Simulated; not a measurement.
# Electron–phonon scattering in GaCuW in the AlB2 type, part 2 of 4

Question: is the lattice of GaCuW in the AlB2 type stable, and if so, what are its coupling constant and resistivity?

DFT PBE, scalar-relativistic, plane waves, PAW; PAW set soft_1.

So far. Step 2 (Relaxation): The largest force is now zero by symmetry and the largest stress component 0.010 GPa. Step 3 (Relaxing cell and atoms): The largest force is now zero by symmetry and the largest stress component 0.043 GPa. The relaxed cell has a = 4.230, c = 2.759 Å (conventional setting).

The structure was built from a prototype and need not be the compound's stable phase.

### 4. Tight relaxation

No force is left; the cell is relaxed once more with another smearing and tight thresholds.

input.yaml reads:

```yaml
crystal:
  lattice:
    - [4.2304169517, 0.0, 0.0]
    - [-2.1152084758, 3.6636485487, 0.0]
    - [0.0, 0.0, 2.7588669487]
  atoms:
    - { symbol: W, position: [0.0, 0.0, 0.0] }
    - { symbol: Ga, position: [0.3333333333, 0.6666666667, 0.5] }
    - { symbol: Cu, position: [0.6666666667, 0.3333333333, 0.5] }
kpoints:
  mp_grid: { grid: [9, 9, 9] }
hamiltonian:
  xc: pbe
  pseudopotentials: { kind: paw, paw: { folder: soft_1 } }
scf:
  occupations: { method: methfessel_paxton, width: 0.2 }
output:
  forces: true
  stress: true
  eigenvalues: true
relax:
  adjacent_minimum: "off"
  f_tol: 0.001
  max_steps: 60
  cell: { stress_tol: 0.01 }
```

On the command line:

```console
> dft run input.yaml --threads 4 --pin off --max-ram 12288MiB --backend cpu --events-out ev --progress --plain --runs-dir out
```

Numbers of over 12 decimals in the logs are rounded to 6 here.

Output:

```text
[the first part of the log is left out]
  E_vxc        = -377.192519  (∫ρ·V_xc dr)
  E_paw        = -12380.970389  (= ΣΔE_a)
  E_vpaw       = -1304.659414  (= ΣTr[D̂ρ^β])
  E_aug_tail   = 0.000906  (compensation charges beyond the density's cutoff)
  E_ewald      = -6113.956564
  E_smearing   = -0.002940  (= −TS)
  E_closure    = -0.000000  (closes the sum)
  Σ components = -20793.390175   (vs F -20793.390175, Δ=0.00e0)
[...]
--- Stress (GPa, compression-positive) ---
       -0.004675      -0.000000       0.000000
       -0.000000      -0.004675      -0.000000
        0.000000      -0.000000      -0.000637
  P = ⅓ Tr σ = -0.0033 GPa (-0.033 kbar)
--- Band table (eV; the first three rows and the last of 60) ---
[...]
--- Relaxed structure (3 steps of the walk, 3 accepted, 1 SCFs on fresh bases) ---
[...]
cell:  # Å, volume = 42.7688 Å³
    - [4.230209, -2.886617802583172e-11, 0]
    - [-2.115104, 3.663468, 0]
    - [0, 0, 2.759767]
  atoms:
    - { symbol: W, position: [0, 0, 0] }
    - { symbol: Ga, position: [0.333333, 0.666667, 0.500000] }
    - { symbol: Cu, position: [0.666667, 0.333333, 0.500000] }
```

Run time: 7.2 s. Hardware: 4 threads of Arm Neoverse V2, shared host; peak memory 0.45 GiB; 26 s of CPU time.

Little changed from the start: no atom moved by 0.005 Å and no cell edge by 0.1 %.

This step gave:

```yaml
pressure: -0.003329 GPa
volume_per_atom: 14.26 Å³/atom
```

The largest force is now zero by symmetry and the largest stress component 0.0047 GPa, small enough for phonons.

### 5. Lattice stability: q 2×2×2, k 4×4×6

Before any scattering is computed, the phonons show whether the structure is a minimum.

input.yaml reads:

```yaml
crystal:
  lattice:
    - [4.2302088612, 0.0, 0.0]
    - [-2.1151044306, 3.6634683371, 0.0]
    - [0.0, 0.0, 2.7597669953]
  atoms:
    - { symbol: W, position: [0.0, 0.0, 0.0] }
    - { symbol: Ga, position: [0.3333333333, 0.6666666667, 0.5] }
    - { symbol: Cu, position: [0.6666666667, 0.3333333333, 0.5] }
kpoints:
  mp_grid: { grid: [4, 4, 6] }
hamiltonian:
  xc: pbe
  pseudopotentials: { kind: paw, paw: { folder: soft_1 } }
scf:
  occupations: { method: methfessel_paxton, width: 0.2 }
output:
  eigenvalues: true
phonons:
  method: dfpt
  qmesh: [2, 2, 2]
  temperatures: { t_max: 1000, t_step: 50 }
  qpath:
    path:
      - [[0.0, 0.0, 0.0], [0.5, 0.0, 0.0], [0.33333333, 0.33333333, 0.0], [0.0, 0.0, 0.0], [0.0, 0.0, 0.5], [0.5, 0.0, 0.5], [0.33333333, 0.33333333, 0.5], [0.0, 0.0, 0.5]]
      - [[0.5, 0.0, 0.5], [0.5, 0.0, 0.0]]
      - [[0.33333333, 0.33333333, 0.5], [0.33333333, 0.33333333, 0.0]]
    npoints: 10
```

Output:

```text
Warning: phonons: the dynamical matrix that this run interpolates holds no multipole term above the dipole-dipole one, and a site of this crystal is no centre of inversion, so its interpolated transverse optical and acoustic branches and sound speeds can stay off near Gamma, and the density of states and the thermodynamics with them. What a run solves at a wave vector of phonons.qpoints, Gamma apart, where the deck admits one, is free of this, and under fd what a larger phonons.supercell samples
[...]
Crystal: 3 atoms, lattice volume = 42.769 Å³
Basis set: ecut = 420 eV, 843 PW (Γ), exchange–correlation on 60×60×40 points (8 copies of the dense FFT grid, shifted against one another)
Bands: 28, of which v1, the nominal top of the filled ones, is band 23 counted from 1 (22 counted from 0)
Symmetry: 12 space group operations
k-points: 16 of 96 (time reversal used)
[...]
SCF iter   1: F=—  HF=-20794.867666 eV  |F-HF|=—  |Δ(HF+E_count)|=         —  Δρ=1.69e-1  dr2=8.79e0  ethr=3.10e-3  ⟨swp⟩=4.2  Hψ=1507  notcnv=0
[...]
SCF iter  12: F=-20793.375461 eV  HF=-20793.375461 eV  |F-HF|=0.00e0  |Δ(HF+E_count)|=  2.18e-11  S|Δr|=    0.00e0  Δρ=1.78e-8  dr2=8.33e-14  ethr=1.00e-12  ⟨swp⟩=5.0  Hψ=1861  notcnv=0
SCF 1 converged in 12 iterations: F = -20793.375461 eV  dr2 = 8.33e-14
[...]
SCF iter   1: F=—  HF=-20793.375461 eV  |F-HF|=—  |Δ(HF+E_count)|=         —  Δρ=2.68e-7  dr2=2.38e-11  ethr=5.58e-9  ⟨swp⟩=3.1  Hψ=2886  notcnv=0
eigensolver tolerance schedule: the retry pair's looser diagonalisation over-reported the residual by 107749.43 of it (diagonalisation noise at 0.24 of the residual, at the tolerance the schedule requests for it); recorded, not acted on — ethr = c·dr2/N_el stays at c = 1.0e-1
[...]
SCF iter   2: F=—  HF=-20793.375461 eV  |F-HF|=—  |Δ(HF+E_count)|=   2.22e-9  S|Δr|=    0.00e0  Δρ=2.20e-7  dr2=1.63e-11  ethr=1.00e-12  ⟨swp⟩=3.0  Hψ=894  notcnv=0
SCF iter   3: F=-20793.375461 eV  HF=-20793.375461 eV  |F-HF|=0.00e0  |Δ(HF+E_count)|=  7.28e-12  S|Δr|=    0.00e0  Δρ=1.12e-7  dr2=4.22e-12  ethr=1.00e-12  ⟨swp⟩=1.5  Hψ=998  notcnv=0
SCF 2 converged in 3 iterations: F = -20793.375461 eV  dr2 = 4.22e-12
phonons: the bands overlap, so this run is a metal and interpolates without the dipole-dipole term. If the crystal is really an insulator or semiconductor, its LO-TO splitting is missing
NSCF: frozen V_eff on 16 k-points
[...]
DFPT response loops at q = (0, 0, 0) (fractional): preconditioner auto → Kerker (q_TF=auto, 2.762 Å⁻¹) (partly filled bands, converged f_vac=0.000); β = 1.00, the filter's whole step (`scf.mixing.beta` (0.50) is not read by the response loops under this deck's `scf.mixing.preconditioner`; to damp them name `kerker` or `kerker_dos`, under which they read `scf.mixing.beta`, and type it under 1.00, their step now; both keys bind the ground state too); Broyden in place of MSR1
[...]
SCF converged after 12 iterations
Stability not checked: this state was not tested for a lower state beside it, because cold or Methfessel-Paxton smearing, or corrected tetrahedra, fill the levels in a way that the test cannot read (fill_not_monotonic; see scf.lower_state_search)
Free energy (F): -20793.375461 eV
[...]
Internal energy: -20793.362023 eV  (E = F + TS)
E sigma→0 (E₀):  -20793.372101 eV
Entropy (-TS):   -0.013438 eV (-4.479 meV/atom)
Fermi energy:    17.307071 eV
[...]
--- Band table (eV; the first three rows and the last of 16) ---
  k-point 0: bands = [... 19 lower, 14.4909, 14.5557, 14.5557, 19.0252, 19.6359, 19.6359, 20.8858, 20.8858, ... 1 higher]
  k-point 1: bands = [... 19 lower, 15.2439, 15.2439, 15.4143, 17.8478, 17.8478, 19.3320, 22.0211, 22.9888, ... 1 higher]
  k-point 2: bands = [... 19 lower, 16.0733, 16.3355, 16.3355, 16.7110, 16.7110, 20.3170, 20.7989, 22.2500, ... 1 higher]
  k-point 15: bands = [... 19 lower, 14.8911, 15.2584, 15.6529, 16.2120, 18.2339, 19.5934, 20.2820, 21.3498, ... 1 higher]
--- Phonons (Γ-DFPT): 6 representative perturbations + reference (Σ response iterations 19) ---
  ASR residual: 3.285e-5 → 0.000e0 eV/Å²; symmetrization residual: 4.020e-6 eV/Å²
  ASR residual per site (eV/Å²): 3.09e-5 3.29e-5 1.93e-5
  Γ frequencies (cm⁻¹): 0.00 0.00 0.00 93.40 128.89 170.98 170.98 249.44 249.44
--- Phonons (arbitrary-q DFPT): 4 irreducible q on the 2×2×2 mesh ---
  q = [0.0000, 0.0000, 0.0000] (star 1, of the zone-centre solve; hermiticity 7.87e-7, symmetrization 2.97e-12): -0.00 -0.00 0.00 93.40 128.89 170.98 170.98 249.44 249.44
  q = [0.0000, 0.0000, -0.5000] (star 1, 6 solved perturbations in 132 linear systems a pass and spin channel, the states on 28 of 96 k-point pairs; hermiticity 8.53e-7, symmetrization 8.54e-8): 107.39 110.11 125.47 125.47 140.52 140.52 194.62 243.71 243.71
  q = [0.0000, -0.5000, 0.0000] (star 3, 9 solved perturbations on 28 of 96 k-point pairs; hermiticity 1.17e-6, symmetrization 1.75e-13): 74.93 77.13 98.15 104.69 107.59 111.75 174.92 226.93 265.20
[...]
sum rule: each row above includes the acoustic sum rule's correction from the zone centre's row sums; it moved no ω² by more than (0.36 cm⁻¹)²
  mesh force constants: q→R imaginary residual 2.05e-17; ASR residual 3.285e-5 → 0.000e0 eV/Å²; symmetrization residual 1.243e-14 eV/Å²
  interpolated dispersion: 93 rows × 9 modes
  density of states and harmonic sums: on the 18×18×22 q-mesh, interpolated from the force constants of a 2×2×2 supercell (no non-analytic term)
  largest difference from the sums on the solved wave vectors: F 8.40e-2 eV, S 1.16e-4 and C_V 3.23e-5 eV/K
  zero-point energy: 0.082883 eV/cell   skipped modes (ω ≤ 0): 3   left out of the sums: 4.68e-5 of the cell's modes: C_V's classical limit lies that fraction below 3 k_B per atom; for a crystal, a wire or a layer, F and S can be off by more, and a phonons.interpolated_qmesh denser along its periods is the remedy for the sampling
```

Elapsed: 28 s, on 4 threads; peak memory 0.53 GiB; 1.7 min of CPU time.

Numbers from this step:

| Item | Value |
| --- | --- |
| zero point energy | 0.08288 eV/cell |
| share of imaginary modes in the plain interpolation between solved wavevectors | 0 |
| highest frequency, solved or plainly interpolated | 265.2 cm⁻¹ |
| Debye temperature (second moment) | 298 K |

Solved on the 2×2×2 mesh alone; all other wavevectors are interpolated. Phonon branches along the path, in cm⁻¹:

| point | branch 1 | branch 2 | branch 3 | branch 4 | branch 5 | branch 6 | branch 7 | branch 8 | branch 9 |
| --- | --- | --- | --- | --- | --- | --- | --- | --- | --- |
| Γ | 0 | 0 | 0 | 93 | 129 | 171 | 171 | 249 | 249 |
| halfway | 42 | 52 | 92 | 94 | 123 | 147 | 153 | 245 | 258 |
| M | 75 | 77 | 98 | 105 | 108 | 112 | 175 | 227 | 265 |
| halfway | 77 | 81 | 90 | 102 | 106 | 108 | 187 | 225 | 262 |
| K | 80 | 81 | 90 | 98 | 102 | 104 | 206 | 217 | 260 |
| halfway | 46 | 59 | 94 | 99 | 121 | 139 | 154 | 244 | 259 |
| Γ | 0 | 0 | 0 | 93 | 129 | 171 | 171 | 249 | 249 |
| halfway | 76 | 76 | 81 | 106 | 160 | 163 | 163 | 247 | 247 |
| A | 107 | 110 | 126 | 126 | 140 | 140 | 195 | 244 | 244 |
| halfway | 93 | 110 | 129 | 132 | 132 | 164 | 195 | 237 | 246 |
| L | 96 | 100 | 123 | 138 | 139 | 173 | 195 | 231 | 249 |
| halfway | 97 | 102 | 121 | 125 | 150 | 181 | 195 | 218 | 255 |
| H | 98 | 105 | 118 | 120 | 154 | 195 | 196 | 200 | 259 |
| halfway | 93 | 110 | 124 | 129 | 139 | 168 | 195 | 232 | 250 |
| A | 107 | 110 | 126 | 126 | 140 | 140 | 195 | 244 | 244 |
| jump to L | 96 | 100 | 123 | 138 | 139 | 173 | 195 | 231 | 249 |
| halfway | 90 | 92 | 109 | 118 | 121 | 157 | 178 | 229 | 258 |
| M | 75 | 77 | 98 | 105 | 108 | 112 | 175 | 227 | 265 |
| jump to H | 98 | 105 | 118 | 120 | 154 | 195 | 196 | 200 | 259 |
| halfway | 93 | 93 | 95 | 111 | 130 | 156 | 203 | 210 | 259 |
| K | 80 | 81 | 90 | 98 | 102 | 104 | 206 | 217 | 260 |

The phonon branches as a text plot (rows in cm⁻¹):

```
    260 |  ************                  ****       *************
    249 |***         ********************    *******
    238 |   **      *             ****        **
    227 |     ***  *                  ***    *    ********
    215 |        **                      * **                ****
    204 |        **                       *               *******
    193 |                      ********************
    182 |      **  *          *         ** **      ***    **
    171 |*    *     *   *****       ****     *    *** ****  *
    160 | ** *        **     **    *          **     *
    149 |  **        **     *  ** *     *****             **
    138 |   *        *    **     *******     ******   *     **
    127 |***          ****       ********   *********  *     **
    116 |   ****    **         ** **     ***  ***  ********** **
    105 |   ********        ******* **********  **   * **********
     94 |*******************  *    *************  ***************
     83 |  *    ****  *      *                        ***    ****
     72 |    ****  **       **                          **
     61 | * *       **     **
     50 |   *        ***   *
     39 |  *          *   *
     28 | *            ** *
     17 |*             **
      6 |*              **
         Γ    M   K      Γ       A    L   H     A|L     M|H     K
```

Lowest modes at the softest wavevector of the mesh. Modes at q = (0.000, 0.500, 0.000), with each element's share of the kinetic energy:

| mode | frequency (cm⁻¹) | W % | Ga % | Cu % |
| --- | --- | --- | --- | --- |
| 1 | 74.9 | 56 | 29 | 16 |
| 2 | 77.1 | 90 | 1 | 9 |
| 3 | 98.2 | 84 | 8 | 8 |
| 4 | 104.7 | 43 | 45 | 11 |
| 5 | 107.6 | 1 | 26 | 73 |
| 6 | 111.8 | 2 | 51 | 47 |

Displacements in mode 1 (74.9 cm⁻¹), the largest set to 1, in the home cell:
```
W1   0.00  0.00  0.86
Ga2  0.00  0.00 -1.00
Cu3  0.00  0.00  0.77
```

Displacements in mode 3 (98.2 cm⁻¹), the largest set to 1, in the home cell:
```
W1   0.00  1.00  0.00
Ga2  0.00  0.50  0.00
Cu3  0.00 -0.52  0.00
```

Among the solved wavevectors the lowest mode, translations apart, is 74.9 cm⁻¹, so these are real on this k mesh.

(Continued in part 3 of 4.)

[Logs are printed without paths, hosts, clocks, repeated set-up lines and the standing remarks that a program may print on its own settings, such as how far it seeks lower states.]

[Hosts, paths, dates, database ids (printed as entryN), source tags and the programs' standing remarks are cut or masked in the printed files.]
